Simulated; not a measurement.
**GeH (hydrogen-terminated (111) film, 2 layers): band gap by G0W0 on PBEsol**

Wanted: the fundamental gap of GeH (hydrogen-terminated (111) film, 2 layers) with a many-body correction, and what it costs.

Calculated with an electronic-structure code; PBEsol, then G0W0 on it, plane waves, PAW.

Most raw output is cut from this account.

## 1. Starting point

The cell holds 4 atoms: 2 Ge and 2 H. Its edges and angles: a = 4.001 Å, b = 4.001 Å, c = 35.000 Å, α = 90.0°, β = 90.0°, γ = 60.0°. It derives from Ge. Vacuum lies along c.

The start is a generated structure, not a measured one. The Coulomb interaction is cut off across the vacuum.

## 2. Relaxing the structure

Gaps follow bond lengths, so the structure is brought to rest first.

This step: DFT, PBEsol, plane waves, PAW; PAW set soft_1.

input.yaml

```yaml
crystal:
  lattice:
    - [4.000810168, 0.0, 0.0]
    - [2.000405084, 3.4648032412, 0.0]
    - [0.0, 0.0, 35.0]
  atoms:
    - { symbol: Ge, position: [0.666666667, 0.666666667, 0.4883334009] }
    - { symbol: Ge, position: [0.0, 1.0, 0.5116665991] }
    - { symbol: H, position: [0.666666667, 0.666666667, 0.4440476866] }
    - { symbol: H, position: [0.0, 1.0, 0.5559523134] }
  periodic: [true, true, false]
kpoints:
  mp_grid: { grid: [6, 6, 1] }
hamiltonian:
  xc: pbesol
  pseudopotentials: { kind: paw, paw: { folder: soft_1 }, xc_functional: pbe }
scf:
  occupations: { method: fermi_dirac, width: 0.02 }
relax:
  f_tol: 0.02
  max_steps: 100
```

The run is started by

```console
$ dft run input.yaml --threads 3 --pin off --max-ram 92160MiB --backend cuda --events-out ev --progress --plain --runs-dir out --devices 1 --max-vram 13GiB
```

The job ended after 13 s (1 × NVIDIA H100 80GB HBM3 (shared by 6 runs) with 3 threads of AMD EPYC 7R13 (Zen 3), shared host; peak memory 0.98 GiB).

Step by step:

| step | energy less that of the first step (eV) | largest force component (eV/Å) |
| --- | --- | --- |
| 1 | 0.0000 | 0.4668 |
| 2 | -0.0144 | 0.2858 |
| 3 | -0.0222 | 0.0156 |
| 4 | -0.0222 | 0.0154 |

The run keeps the 12 symmetry operations that it works with, so distortions that break them were not tested.

The atoms that moved most (Å):

| atom | dx | dy | dz | length |
| --- | --- | --- | --- | --- |
| H3 | 0.000 | 0.000 | 0.043 | 0.043 |
| H4 | 0.000 | 0.000 | -0.043 | 0.043 |
| Ge1 | 0.000 | 0.000 | 0.040 | 0.040 |
| Ge2 | 0.000 | 0.000 | -0.040 | 0.040 |

Final coordinates:

```cif
data_structure
_symmetry_space_group_name_H-M 'P 1'
_symmetry_Int_Tables_number 1
_cell_length_a 4.0008
_cell_length_b 4.0008
_cell_length_c 35.0000
_cell_angle_alpha 90.000
_cell_angle_beta 90.000
_cell_angle_gamma 60.000
_cell_volume 485.17
loop_
_atom_site_label
_atom_site_type_symbol
_atom_site_fract_x
_atom_site_fract_y
_atom_site_fract_z
_atom_site_occupancy
Ge1 Ge 0.66667 0.66667 0.48946 1
Ge2 Ge 0.00000 0.00000 0.51054 1
H3 H 0.66667 0.66667 0.44528 1
H4 H 0.00000 0.00000 0.55472 1
```

## 3. The PBEsol band structure

Levels along a band path, at the cheap level, show where the edges lie and whether the meshes to come will hold them.

The cell differs from the one that the last finished run ended in (c 35.000 → 30.900 Å).

input.yaml

```yaml
crystal:
  lattice:
    - [4.000810168, 0.0, 0.0]
    - [2.000405084, 3.4648032412, 0.0]
    - [0.0, 0.0, 30.9]
  atoms:
    - { symbol: Ge, position: [0.6666666667, 0.6666666667, 0.4880669943] }
    - { symbol: Ge, position: [0.0, 1.0, 0.5119330057] }
    - { symbol: H, position: [0.6666666667, 0.6666666667, 0.4380182977] }
    - { symbol: H, position: [0.0, 1.0, 0.5619817023] }
  periodic: [true, true, false]
kpoints:
  mp_grid: { grid: [6, 6, 1] }
  band_path:
    path:
      - [0, 0, 0]
      - [0.5, 0, 0]
      - [0.6666666666667, 0.3333333333333, 0]
      - [0, 0, 0]
    npoints: 10
hamiltonian:
  xc: pbesol
  pseudopotentials: { kind: paw, paw: { folder: soft_1 }, xc_functional: pbe }
scf:
  occupations: { method: fermi_dirac, width: 0.02 }
  n_extra_bands: 5
output:
  eigenvalues: true
  forces: true
  stress: true
  write_density: true
  write_potential: true
  elf: true
  volumetric_format: npy
```

Elapsed: 12 s, on 1 × NVIDIA H100 80GB HBM3 (shared by 6 runs) with 3 threads; peak memory 1 GiB; 5.6 s of CPU time.

Numbers from this step:

* filled bands: 15
* gap: 1.226 eV
* valence top at: Γ
* conduction bottom at: Γ
* least direct gap: 1.226 eV
* cell height: 30.9 Å
* thickness between outer atoms: 3.830 Å
* ionisation potential (top face): 4.844 eV
* electron affinity (top face): 3.617 eV

The gap is direct, at Γ.

Electronic bands along the path, in eV, zero at the top of the highest nominally filled band:

| point | band 12 | band 13 | band 14 | band 15 | band 16 | band 17 | band 18 | band 19 |
| --- | --- | --- | --- | --- | --- | --- | --- | --- |
| Γ | -6.28 | -2.47 | 0.00 | 0.00 | 1.23 | 3.78 | 4.17 | 4.17 |
| halfway | -6.47 | -3.03 | -2.52 | -0.96 | 2.29 | 4.32 | 4.48 | 5.54 |
| M | -7.77 | -3.71 | -2.81 | -1.58 | 1.95 | 3.71 | 4.69 | 6.65 |
| halfway | -7.91 | -3.58 | -2.87 | -2.56 | 3.66 | 3.89 | 4.86 | 5.29 |
| K | -8.50 | -3.42 | -3.09 | -3.09 | 4.22 | 4.57 | 4.57 | 6.99 |
| halfway | -6.60 | -3.14 | -2.63 | -1.66 | 3.80 | 3.86 | 4.46 | 5.34 |
| Γ | -6.28 | -2.47 | 0.00 | 0.00 | 1.23 | 3.78 | 4.17 | 4.17 |

ELF in the ca plane at fractional y = 0.000, with atoms of Ge and H within 0.2 Å of it. It is the smooth field of the valence electrons, not physical close to the nuclei.

Ten even steps from '0' (0.00 × 1e-1) to '9' (9.99 × 1e-1), each cell a mean:
```
00000000000000000000002442113799999862000000
00000000000000000000002454334699999741000000
00000000000000000000001466543467876310000000
00000000000000000123212356653112221000000000
00000000000000001356532345542000000000000000
00000000000000001467543344431000000000000000
00000000000000001244422355642100000000000000
00000000000000000011112466653335553100000000
00000000000000000000001455444589998520000000
00000000000000000000002443224799999851000000
00000000000000000000002442323899999962000000
```
Columns run along c (16.0 Å, from fractional 0.20 to 0.72 of the cell), rows up along a (4.0 Å). Atoms in or near the plane, at fractional coordinates: Ge at (0.51, 0.00), H at (0.56, 0.00).

Valence density in the ca plane at fractional y = 0.000, with atoms of Ge and H within 0.2 Å of it. It is the smooth field of the valence electrons, not physical close to the nuclei.

Values in e/Å³, 6 rows by 16 columns, each cell a mean:
```
 0  0  0  0  0  0  0  0  0  7  2  0  0  0  0  0
 0  0  0  0  0  0  0  0  0  0  0  0  0  0  0  0
 0  0  0  0  0  0  0  0  0  0  0  0  0  0  0  0
 0  0  0  0  0  0  0  0  0  0  0  0  0  0  0  0
 0  0  0  0  0  0  0  0  0  1  0  0  0  0  0  0
 0  0  0  0  0  0  0  0  0 14  3  1  0  0  0  0
```
Columns run along c (16.0 Å, from fractional 0.20 to 0.72 of the cell), rows up along a (4.0 Å). Atoms in or near the plane, at fractional coordinates: Ge at (0.51, 0.00), H at (0.56, 0.00).

## 4. One-shot GW

G0W0 replaces the xc potential by the self-energy, built once from these orbitals. Only a window of levels is corrected, while the sums run over the empty bands that the input names. This step takes PAW set soft_1 files.

This step: G0W0 on PBEsol, plane waves, PAW; PAW set soft_1.

input.yaml, the sections that differ from step 3:

```yaml
kpoints:
  mp_grid: { grid: [6, 6, 1] }
scf:
  occupations: { method: fixed }
  convergence: { dr2_threshold: 1.0e-10 }
gw:
  n_empty_bands: 631
  ecut_chi: 75.0
  qp_bands: [v2, c2]
  qp_kpoints: band_edges
  screening: { model: contour_deformation }
# crystal, hamiltonian: as in step 3
# output: removed
```

It took 37 s on 1 × NVIDIA H100 80GB HBM3 (shared by 6 runs) with 3 threads; peak memory 2.3 GiB.

This step gave:

| Property | Result |
| --- | --- |
| bands summed | 646 |
| plane waves in the screening matrix | 613 |
| q-points in the mesh | 36 |
| G0W0 gap on the mesh | 2.319 eV |
| k of the valence top | 0, 0, 0 |
| k of the conduction bottom | 0, 0, 0 |
| starting gap on the mesh | 1.226 eV |
| Z at the valence top | 0.7018 |
| Z at the conduction bottom | 0.7115 |
| least direct G0W0 gap on the computed points | 2.319 eV |

The gap on the mesh goes from 1.23 eV to 2.32 eV, a correction of +1.09 eV. Between the two edge states, bare exchange in place of the xc potential would open the gap by 5.13 eV, and correlation takes back 4.04 eV.

Limits: finite bands, cutoff and mesh; coarse mesh for a sheet; no spin-orbit coupling. v1 is the top filled band, c1 the lowest empty one. Levels before and after the correction, in eV, zero at the valence-band top of each column:

|  | conduction bottom | valence top |
| --- | --- | --- |
| Kohn-Sham | 1.23 | 0.00 |
| G0W0 | 2.32 | 0.00 |

|  | level | occupation | energy (eV) |
| --- | --- | --- | --- |
| Kohn-Sham | Γ v2-v1 | 2 | 0.000 |
| Kohn-Sham | Γ c1 | 0 | 1.226 |
| Kohn-Sham | Γ c2 | 0 | 3.782 |
| G0W0 | Γ v2-v1 | 2 | 0.000 |
| G0W0 | Γ c1 | 0 | 2.319 |
| G0W0 | Γ c2 | 0 | 4.623 |

The parts of the quasiparticle energy at the two band edges (eV; QP = start + Σx + Σc − Vxc):

| run | edge | start | Σx | Σc | Vxc | Z | QP |
| --- | --- | --- | --- | --- | --- | --- | --- |
| G0W0 | valence top | -4.84 | -15.46 | 0.85 | -14.14 | 0.70 | -5.32 |
| G0W0 | conduction bottom | -3.62 | -10.40 | -3.19 | -14.21 | 0.71 | -3.00 |

## 5. Spin-orbit coupling

Spin-orbit coupling can split or shift the edges; a non-collinear run measures by how much.

This step: DFT, PBEsol with spin-orbit coupling, plane waves, PAW; PAW set soft_1.

input.yaml

```yaml
crystal:
  lattice:
    - [4.000810168, 0.0, 0.0]
    - [2.000405084, 3.4648032412, 0.0]
    - [0.0, 0.0, 30.9]
  atoms:
    - { symbol: Ge, position: [0.6666666667, 0.6666666667, 0.4880669943] }
    - { symbol: Ge, position: [0.0, 1.0, 0.5119330057] }
    - { symbol: H, position: [0.6666666667, 0.6666666667, 0.4380182977] }
    - { symbol: H, position: [0.0, 1.0, 0.5619817023] }
  periodic: [true, true, false]
kpoints:
  mp_grid: { grid: [6, 6, 1] }
  band_path:
    path: [[0.0, 0.0, 0.0], [0.5, 0.0, 0.0], [0.6666666667, 0.3333333333, 0.0]]
    npoints: 1
hamiltonian:
  xc: pbesol
  pseudopotentials: { kind: paw_fr, paw: { folder: soft_1 }, xc_functional: pbe }
scf:
  occupations: { method: fermi_dirac, width: 0.02 }
  n_extra_bands: 10
magnetization:
  noncollinear: true
  spin_orbit: true
output:
  eigenvalues: true
  forces: true
  stress: true
```

The job ended after 12 s (1 × NVIDIA H100 80GB HBM3 (shared by 6 runs) with 3 threads; peak memory 1 GiB; 8.8 s of CPU time).

This step gave:

```
gap                             : 1.130 eV
valence top at                  : Γ
conduction bottom at            : Γ
least direct gap                : 1.130 eV
cell height                     : 30.9 Å
thickness between outer atoms   : 3.830 Å
ionisation potential (top face) : 4.746 eV
electron affinity (top face)    : 3.616 eV
```

The gap stands −0.10 eV against PBEsol.

With spin-orbit coupling the PBEsol gap goes from 1.226 eV to 1.130 eV, a change of −0.096 eV, read at the same corners and edge points and on the mesh. Added to the G0W0 gap, 2.319 eV, it gives 2.223 eV.

## 6. Outcome

```
PBEsol gap                 : 1.23 eV, direct
G0W0 gap on the mesh       : 2.32 eV, from k = Γ to k = Γ
with the spin-orbit change : 2.22 eV
GW settings                : 6×6×1 mesh, 631 empty bands, screening to 75 eV, PAW set soft_1 files
known limits               : not at the basis limit; coarse mesh for a sheet
```

What this shows: G0W0 changes the gap by +1.09 eV, from 1.23 eV to 2.32 eV on the mesh: the valence edge shifts by −0.47 eV and the conduction edge by +0.62 eV on the run's own scale; in a sheet such absolute shifts are far from their band limit. Z is 0.70 and 0.71 at the edges, as usual for well-defined quasiparticles. The GW step took 37 s, about 3.0 times the 12 s of the PBEsol step. Bands and cutoff are finite, so the gap is not at the basis limit. The miss can reach some tenths of an eV and take either sign; the mesh is an error of its own. In a film the band edges may be surface states, so its gap need not approach the bulk's. At these cutoffs the gaps of films stand short of the band limit, often by tenths of an eV, while the trend with thickness is less touched. The mesh in the plane is coarse for a sheet; gap and any exciton binding can still move on denser ones.

[Paths, hosts, dates, memory and timing lines, banners, echoed tables and standing remarks are left out of the program output.]

[Logs are printed without paths, hosts, clocks, repeated set-up lines and the standing remarks that a program may print on its own settings, such as how far it seeks lower states.]

[Runs of the session that timed out or met a known fault of the program may be left out.]

[Cells called generated may have been cut or substituted from an entry of the Crystallography Open Database or the Materials Project.]

[Hosts, paths, dates, database ids (printed as entryN), source tags and the programs' standing remarks are cut or masked in the printed files.]
